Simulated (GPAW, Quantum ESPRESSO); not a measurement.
# Nb L₃ ELNES/XANES of NbRu (Pm-3m) from DFT, part 2 of 4

Do two independent programs agree on the Nb L₃ edge of NbRu (Pm-3m)? The same cell and functional are run with XSpectra and with GPAW.

Quantum ESPRESSO 7.5 and GPAW 26.7.0; core-hole supercells, plane-wave PAW LDA.

So far. Step 2 (The field without a hole (Quantum ESPRESSO)): The mesh shows no gap, so the system is treated as a metal and the core electron is put at the Fermi level (neutral cell). Step 3 (Spectrum without a core hole, Nb atom 2 (Quantum …): Main maxima below 30 eV (height): 0.6 eV (3.08), 15.0 eV (0.90), 18.9 eV (0.76), 23.3 eV (0.78) and 28.1 eV (0.69). At an L edge the dipole rule selects empty d (and weakly s) states on the absorber, and the strong line at the onset measures the empty part of its d band.

## Step 6: Supercell with XCH, Nb atom 2 (Quantum ESPRESSO)

Level of this step: plane-wave PAW DFT, LDA, scalar-relativistic, self-consistent field (Quantum ESPRESSO).

The holes are 5.5 Å apart. The excited electron is kept in the cell, where it fills the lowest empty states and screens the hole.

scf.in reads:

```
&control
   calculation='scf', prefix='x', pseudo_dir='../pp', outdir='tmp', tprnfor=.true.
/
&system
   ibrav=0, nat=8, ntyp=3, nbnd=73
   ecutwfc=52, ecutrho=400
   occupations='smearing', smearing='mv', degauss=0.015
/
&electrons
   conv_thr=8.0e-08, electron_maxstep=120
   mixing_beta=0.5
/
ATOMIC_SPECIES
Ru 1.0 Ru.lda-spn-kjpaw.UPF
Nb0 1.0 Nb.lda-spn-kjpaw-2pch.UPF
Nb 1.0 Nb.lda-spn-kjpaw.UPF
CELL_PARAMETERS angstrom
  3.18400000 3.18400000 3.18400000
  -3.18400000 3.18400000 -3.18400000
  -3.18400000 3.18400000 3.18400000
ATOMIC_POSITIONS crystal
Ru   0.50000000 0.00000000 0.00000000
Ru   0.00000000 0.50000000 0.00000000
Ru   0.50000000 0.50000000 0.50000000
Ru   0.00000000 0.00000000 0.50000000
Nb0  0.00000000 0.00000000 0.00000000
Nb   0.50000000 0.50000000 0.00000000
Nb   0.00000000 0.50000000 0.50000000
Nb   0.50000000 0.00000000 0.50000000
K_POINTS automatic
6 6 6 0 0 0
```

Launch:

```bash
$ OMP_NUM_THREADS=1 mpirun --oversubscribe --bind-to none -np 4 pw.x -nk 4 -in scf.in > scf.out
```

Numbers of over 12 decimals in the logs are rounded to 6 here.

Log:

```text
     [... banner and references ...]
[banner, memory and clock lines left out]
using ibrav=0 with symmetry is DISCOURAGED, use correct ibrav instead

     G-vector sticks info

     bravais-lattice index     =            0
     lattice parameter (alat)  =      10.4216  a.u.
     unit-cell volume          =     871.3162 (a.u.)^3
     number of atoms/cell      =            8
     number of atomic types    =            3
     number of electrons       =       117.00
     number of Kohn-Sham states=           73
     kinetic-energy cutoff     =      52.0000  Ry
     charge density cutoff     =     400.0000  Ry
     scf convergence threshold =      8.0E-08
     mixing beta               =       0.5000
     number of iterations used =            8  plain     mixing
     Exchange-correlation= SLA  PZ   NOGX NOGC
                           (   1   1   0   0   0   0   0)

     celldm(1)=  10.421556  celldm(2)=   0.000000  celldm(3)=   0.000000
     celldm(4)=   0.000000  celldm(5)=   0.000000  celldm(6)=   0.000000

     crystal axes: (cart. coord. in units of alat)
               a(1) = (   0.577350   0.577350   0.577350 )
               a(2) = (  -0.577350   0.577350  -0.577350 )
               a(3) = (  -0.577350   0.577350   0.577350 )

     reciprocal axes: (cart. coord. in units 2 pi/alat)
               b(1) = (  0.866025  0.866025  0.000000 )
               b(2) = ( -0.000000  0.866025 -0.866025 )
               b(3) = ( -0.866025  0.000000  0.866025 )

     PseudoPot. #1 for Ru:     Pseudo is Projector augmented-wave + core cor, Zval = 16.0

     PseudoPot. #2 for Nb:     Pseudo is Projector augmented-wave + core cor, Zval = 14.0

[...]
iteration # 12     ecut=    52.00 Ry     beta= 0.50
     Davidson diagonalization with overlap
     ethr =  2.37E-10,  avg # of iterations =  3.9

     End of self-consistent calculation

          k = 0.0000 0.0000 0.0000 (  5473 PWs)   bands (ev):

   -52.6557 -52.6422 -52.6422 -52.6422 -38.8664 -35.1802 -35.1372 -35.1372
   -22.7772 -22.7772 -22.7772 -22.7666 -22.7666 -22.7666 -22.6714 -22.6714
   -22.6714 -22.6535 -22.6535 -22.6359 -14.1322 -14.1322 -14.1322 -11.4246
[...]
20.8362  20.8362  21.3111  21.3111  21.3111  21.3720  21.3720  21.3720
    21.3770  21.3770  21.6192  23.0333  23.0333  23.1430  23.1430  23.1430
    23.4347

     [... bands of 15 further k-points ...]

     the Fermi energy is    20.2363 ev

!    total energy              =   -3007.06099480 Ry
     total all-electron energy =    -66565.321032 Ry
     estimated scf accuracy    <       0.00000002 Ry
     smearing contrib. (-TS)   =      -0.00830270 Ry
     internal energy E=F+TS    =   -3007.05269210 Ry

     The total energy is F=E-TS. E is the sum of the following terms:
     one-electron contribution =    -222.44060672 Ry
     hartree contribution      =     194.48203017 Ry
     xc contribution           =    -190.19679894 Ry
     ewald contribution        =   -1040.25178654 Ry
     one-center paw contrib.   =   -1748.64553006 Ry

     convergence has been achieved in  12 iterations

     Forces acting on atoms (cartesian axes, Ry/au):

     atom    1 type  1   force =     0.00000000   -0.00000000    0.00000000
     atom    2 type  1   force =     0.00000000    0.00000000   -0.00000000
     atom    3 type  1   force =     0.00000000    0.00000000   -0.00000000
[...]
atom    7 type  3   force =     0.00000000   -0.00000000   -0.00000000
     atom    8 type  3   force =     0.00000000   -0.00000000   -0.00000000

     Total force =     0.000000     Total SCF correction =     0.000000

     XML data file, charge density, pseudopotentials, collected wavefunctions
```

Run time: 2 min. Hardware: 4 MPI ranks of Arm Neoverse N1, shared host; peak memory 0.25 GiB.

Energy with the hole: -905667.331 eV, cores included.

## Step 7: Spectrum with XCH, Nb atom 2 (Quantum ESPRESSO)

The Lanczos recursion gives the spectrum without computing empty bands; each polarisation needs a run of its own on the full k mesh. xe0 is set between filled and empty states, and states below it are cut, here at the Fermi level, which holds the excited electron. The file of filecore holds the core orbital, taken from the hole-free data set.

xspectra.in reads:

```
&input_xspectra
   calculation='xanes_dipole', edge='L3'
   prefix='x', outdir='tmp', xiabs=2, xe0=20.2363
   xonly_plot=.false., x_save_file='xanes.sav'
   xniter=3000, xcheck_conv=20, xerror=0.005
   xcoordcrys=.false., xepsilon(1)=1, xepsilon(2)=0, xepsilon(3)=0
/
&plot
   xnepoint=199, xemin=-10, xemax=45, terminator=.true., cut_occ_states=.true.
   xgamma=0.83
/
&pseudos
   filecore='../Nb.wfc'
/
&cut_occ
   cut_desmooth=0.1, cut_stepl=0.05, cut_stepu=0.05, cut_ierror=1e-5
/
5 5 5 0 0 0
```

Launch:

```bash
$ OMP_NUM_THREADS=1 mpirun --oversubscribe --bind-to none -np 4 xspectra.x -nk 4 -in xspectra.in > xspectra.out
```

Log:

```text
     [... banner and references ...]
Reading input_file

     calculation: xanes_dipole

     xepsilon  [cartesian coordinates]:   1.000000   0.000000   0.000000

     xonly_plot: FALSE
        => complete calculation: Lanczos + spectrum plot

     filecore (core-wavefunction file): ../Nb.wfc

     main plot parameters:
        cut_occ_states: TRUE
        gamma_mode:  constant
        -> using xgamma [eV]:  0.83
        xemin [eV]: -10.00
        xemax [eV]:  45.00
        xnepoint:  199
        xe0 [eV]:  20.236300 (energy zero read in input file)

     WARNING: variable ef_r is obsolete

                      Reading SCF save directory: x.save

     tmp/x.save/

     Exchange-correlation= PZ
                           (   1   1   0   0   0   0   0)

     G-vector sticks info

                           Getting the Fermi energy

     From SCF save directory:
        ehomo [eV]:   20.5825 (highest occupied level)
        elumo [eV]:   20.6036 (lowest occupied level)
        ef    [eV]:   20.5825

     -> ef (in eV) will be written in x_save_file

                           Energy zero of the spectrum

     -> ef will NOT be used as energy zero of the spectrum
       (because xe0 read in input file)

     G-vector sticks info

     bravais-lattice index     =            0
     lattice parameter (alat)  =      10.4216  a.u.
     unit-cell volume          =     871.3162 (a.u.)^3
     number of atoms/cell      =            8
     number of atomic types    =            3
     number of electrons       =       117.00
     number of Kohn-Sham states=           73
     kinetic-energy cutoff     =      52.0000  Ry
     charge density cutoff     =     400.0000  Ry
     Exchange-correlation= PZ
                           (   1   1   0   0   0   0   0)

     celldm(1)=  10.421556  celldm(2)=   0.000000  celldm(3)=   0.000000
     celldm(4)=   0.000000  celldm(5)=   0.000000  celldm(6)=   0.000000

     crystal axes: (cart. coord. in units of alat)
               a(1) = (   0.577350   0.577350   0.577350 )
               a(2) = (  -0.577350   0.577350  -0.577350 )
               a(3) = (  -0.577350   0.577350   0.577350 )

     reciprocal axes: (cart. coord. in units 2 pi/alat)
               b(1) = (  0.866025  0.866025  0.000000 )
               b(2) = ( -0.000000  0.866025 -0.866025 )
               b(3) = ( -0.866025  0.000000  0.866025 )

     PseudoPot. #1 for Ru:     Pseudo is Projector augmented-wave + core cor, Zval = 16.0

     PseudoPot. #2 for Nb:     Pseudo is Projector augmented-wave + core cor, Zval = 14.0

     PseudoPot. #3 for Nb:     Pseudo is Projector augmented-wave + core cor, Zval = 13.0

     atomic species   valence    mass     pseudopotential
     Ru               16.00     1.00000     Ru( 1.00)
     Nb0              14.00     1.00000     Nb( 1.00)
     Nb               13.00     1.00000     Nb( 1.00)

     48 Sym. Ops., with inversion, found

   Cartesian axes

     site n.     atom                  positions (alat units)
         1        Ru     tau(   1) = (   0.2886751   0.2886751   0.2886751  )
         2        Ru     tau(   2) = (  -0.2886751   0.2886751  -0.2886751  )
         3        Ru     tau(   3) = (  -0.2886751   0.8660254   0.2886751  )
         4        Ru     tau(   4) = (  -0.2886751   0.2886751   0.2886751  )
         5        Nb0    tau(   5) = (   0.0000000   0.0000000   0.0000000  )
         6        Nb     tau(   6) = (   0.0000000   0.5773503   0.0000000  )
         7        Nb     tau(   7) = (  -0.5773503   0.5773503   0.0000000  )
         8        Nb     tau(   8) = (   0.0000000   0.5773503   0.5773503  )

     number of k points=   125  Marzari-Vanderbilt smearing, width (Ry)=  0.0150

     Number of k-points >= 100: set verbosity='high' to print them.

     Dense  grid:   117983 G-vectors     FFT dimensions: (  72,  72,  72)

     Smooth grid:    44115 G-vectors     FFT dimensions: (  48,  48,  48)

     The potential is recalculated from file :
     tmp/x.save/charge-density

     Starting wfcs are   92 atomic wfcs
     Checking if some PAW data can be deallocated...

               Reading core wavefunction file for the absorbing atom

     ../Nb.wfc successfully read

                              Attributing the PAW radii
                     for the absorbing atom [units: Bohr radius]

        PAW proj 1: r_paw(l= 0)= 1.72  (1.5*r_cut)
        PAW proj 2: r_paw(l= 0)= 1.72  (1.5*r_cut)
        PAW proj 3: r_paw(l= 1)= 2.25  (1.5*r_cut)
        PAW proj 4: r_paw(l= 1)= 2.25  (1.5*r_cut)
        PAW proj 5: r_paw(l= 2)= 2.55  (1.5*r_cut)
        PAW proj 6: r_paw(l= 2)= 2.55  (1.5*r_cut)

        NB: The calculation will not necessary use all these r_paw values.
            - For a edge in the electric-dipole approximation,
              only the r_paw(l=1) values are used.
            - For a K edge in the electric-quadrupole approximation,
              only the r_paw(l=2) values are used.

            - For a L2 or L3 edge in the electric-quadrupole approximation,

              all projectors (s, p and d) are used.

                          Starting XANES calculation
                     in the electric dipole approximation
     Method of calculation based on the Lanczos recursion algorithm
        - STEP 1: Construction of a kpoint-dependent Lanczos basis,
          in which the Hamiltonian is tridiagonal (each 'iter'
          corresponds to the calculation of one more Lanczos vector)
        - STEP 2: Calculation of the cross-section as a continued fraction
          averaged over the k-points.

     ... Begin STEP 1 ...

        Radial transition matrix element(s) used in the calculation of the
        initial vector of the Lanczos basis (|tilde{phi}_abs> normalized)
l =  2    Radial matrix element proj. ( 1)=    0.02908927
l =  2    Radial matrix element proj. ( 2)=    0.04060195
l =  0    Radial matrix element proj. ( 1)=    0.01053248
l =  0    Radial matrix element proj. ( 2)=    0.01214107
NB: the    32 k-point are not all listed below because npool=  4

               Lanczos Number                 1  of            4

        |-------------------------------------------------------------
        ! k-point #     1:  ( 0.0000,  0.0000,  0.0000),  0.0160,   1
        |-------------------------------------------------------------
        |   Norm of the initial Lanczos vector: 0.21278052E-01
        |   Estimated error at iter     20:   1.01553336
        |   Estimated error at iter     40:   0.46471515
        |   Estimated error at iter     60:   0.23201117
        |   Estimated error at iter     80:   0.30213841
        |   Estimated error at iter    100:   0.04795191
[...]
!   => CONVERGED at iter    180 with error=  0.00470211
        |-------------------------------------------------------------
        ! k-point #     2:  (-0.1732,  0.0000,  0.1732),  0.0160,   1
        |-------------------------------------------------------------
        |   Norm of the initial Lanczos vector: 0.21278461E-01
[...]
|   Estimated error at iter    260:   0.01020530
        |   Estimated error at iter    280:   0.00656423
        |   Estimated error at iter    300:   0.00563651
        !   => CONVERGED at iter    320 with error=  0.00434181
        |-------------------------------------------------------------
     [... 125 further k-points ...]
        ! k-point #    32:  ( 0.0000,  0.3464, -0.0000),  0.0160,   1
        |-------------------------------------------------------------
        |   Norm of the initial Lanczos vector: 0.21278378E-01

     Results of STEP 1 successfully written in x_save_file
     x_save_file name:
     ->  xanes.sav
     x_save_file version:  2

     ... End STEP 1 ...

     ... Begin STEP 2 ...

     The spectrum is calculated using the following parameters:
        xe0 [eV]:   20.2363
        the occupied states are elimintate from the spectrum
        xemin [eV]: -10.00
        xemax [eV]:  45.00
        xnepoint:  199
        constant broadening parameter [eV]:    0.830
        Core level energy [eV]:  -2371.
         (from electron binding energy of neutral atoms in X-ray data booklet)

     Cross-section successfully written in xanes.dat

     ... End STEP 2 ...

                                END JOB XSpectra
```

It took 8.8 min on 4 MPI ranks; peak memory 0.17 GiB; 35 min of CPU time.

The Nb L₃ spectrum, Nb atom 2, excited-electron core hole (neutral cell) (energy from the energy zero of the input (xe0, at the border of filled and empty states); intensity scaled to a mean of 1 over the first 20 eV; the points at xe0, where the cut of filled states can leave a spike, are interpolated):

```csv
E (eV),intensity
-2.0,0.40
-1.5,0.58
-1.0,0.91
-0.5,1.51
0.0,2.36
0.5,2.96
1.0,2.84
1.5,2.40
2.0,2.01
2.5,1.84
3.0,1.57
3.5,1.19
4.0,0.95
4.5,0.85
5.0,0.78
5.5,0.68
6.0,0.61
6.5,0.58
7.0,0.57
7.5,0.53
8.0,0.50
8.5,0.51
9.0,0.58
9.5,0.70
10.0,0.80
10.5,0.84
11.0,0.83
11.5,0.83
12.0,0.86
12.5,0.90
13.0,0.88
13.5,0.87
14.0,0.89
14.5,0.90
15.0,0.91
15.5,0.89
16.0,0.77
16.5,0.67
17.0,0.62
17.5,0.65
18.0,0.71
18.5,0.76
19.0,0.76
19.5,0.71
20.0,0.65
20.5,0.60
21.0,0.56
21.5,0.54
22.0,0.56
22.5,0.61
23.0,0.72
23.5,0.82
24.0,0.86
24.5,0.81
25.0,0.73
25.5,0.67
26.0,0.65
26.5,0.66
27.0,0.69
27.5,0.70
28.0,0.69
28.5,0.67
29.0,0.66
29.5,0.63
30.0,0.62
30.5,0.61
31.0,0.64
31.5,0.71
32.0,0.76
```

Main maxima below 30 eV (height): 0.6 eV (3.00), 15.0 eV (0.91), 18.9 eV (0.77) and 23.9 eV (0.86). 

## Step 8: Ground state of the crystal (GPAW)

The second program starts from its own ground state, on the same cell and functional.

scf.py reads:

```python
import numpy as np
from ase import Atoms
from ase.parallel import parprint, paropen
from gpaw import GPAW, PW, FermiDirac, Mixer, MixerDif, setup_paths
from gpaw.test import gen
setup_paths.insert(0, '.')
gen('Nb', name='nch2p', xcname='LDA', corehole=(2, 1, 0), write_xml=True)
from gpaw.mpi import world
world.barrier()

atoms = Atoms('RuNb',
    cell=[[3.184, 0, 0],
     [0, 3.184, 0],
     [0, 0, 3.184]],
    scaled_positions=[[0.5, 0.5, 0.5],
     [0, 0, 0]],
    pbc=True)
atoms.calc = calc = GPAW(legacy_gpaw=True, mode=PW(500), xc='LDA', setups={1: 'nch2p'},
    kpts={'size': (8, 8, 8), 'gamma': True}, occupations=FermiDirac(0.05),
    charge=0, mixer=Mixer(0.1, 5, 50), maxiter=150,
    convergence={'density': 0.0001}, txt='scf.txt')
energy = atoms.get_potential_energy() + calc.get_reference_energy()
ef = calc.get_fermi_level()
out = dict(energy=energy, fermi=ef, forces=atoms.get_forces().tolist())
parprint(f'all-electron energy {energy:.4f} eV, Fermi level {ef:.4f} eV')
ev = np.array([[calc.get_eigenvalues(k, s) for k in range(len(calc.get_ibz_k_points()))] for s in range(calc.get_number_of_spins())])
out['homo'], out['lumo'], out['counts'] = ev[ev < ef].max(), ev[ev > ef].min(), sorted(set((ev < ef).sum((0, 2)).tolist()))
out['filled'] = (ev[:, 0] < ef).sum(1).tolist()
import json
with paropen('out.json', 'w') as f:
    json.dump(out, f)
```

Launch:

```bash
$ OMP_NUM_THREADS=1 mpirun -n 4 gpaw python scf.py
```

Log:

```text
Input parameters:
  convergence: {density: 0.0001}
  kpts: {gamma: True,
         size: (8, 8, 8)}
  maxiter: 150
  mixer: {backend: pulay,
          beta: 0.1,
          method: separate,
          nmaxold: 5,
          weight: 50}
  mode: {ecut: 500.0,
         name: pw}
  occupations: {fixmagmom: False,
                name: fermi-dirac,
                width: 0.05}
  setups: {1: nch2p}

Initialize ...

[...]
5s(1) :    -0.154075     0.979287
4p(6) :    -1.272113     0.378028
5p(0) :    -0.044881     0.981254
4d(4) :    -0.117890     0.772277
*d    :     0.882110
--------------------------------

Diagonalizing with gridspacing h=0.050

state   all-electron     PAW
-------------------------------
4s:      -2.147256    -2.147715
4p:      -1.272113    -1.273042
4d:      -0.117890    -0.118306
*f:                    0.064407
-------------------------------
all-electron energy -226941.5269 eV, Fermi level 12.3814 eV
[key lines of the parts left out:]
Converged after 15 iterations.
Dipole moment: (-0.000000, -0.000000, -0.000000) |e|*Ang
Free energy:    -22.597743
Fermi level: 12.38141
```

The mesh shows no gap, so the system is treated as a metal and the core electron is put at the Fermi level (neutral cell).

(Continued in part 3 of 4.)

[Banner, clock and machine lines of the logs are left out without a mark of their own.]

[Logs are printed without paths, hosts, clocks, repeated set-up lines and the standing remarks that a program may print on its own settings, such as how far it seeks lower states.]

[Hosts, paths, dates, database ids (printed as entryN), source tags and the programs' standing remarks are cut or masked in the printed files.]

[Lists of maxima count a maximum above −3 eV only where it reaches 4 % of the highest in the window and stands out from its surroundings by 2 % of it (1.5 % where it reaches 55 %); shoulders and weaker maxima are passed over, and of the rest the first, up to two pre-edge ones and the few strongest are named.]
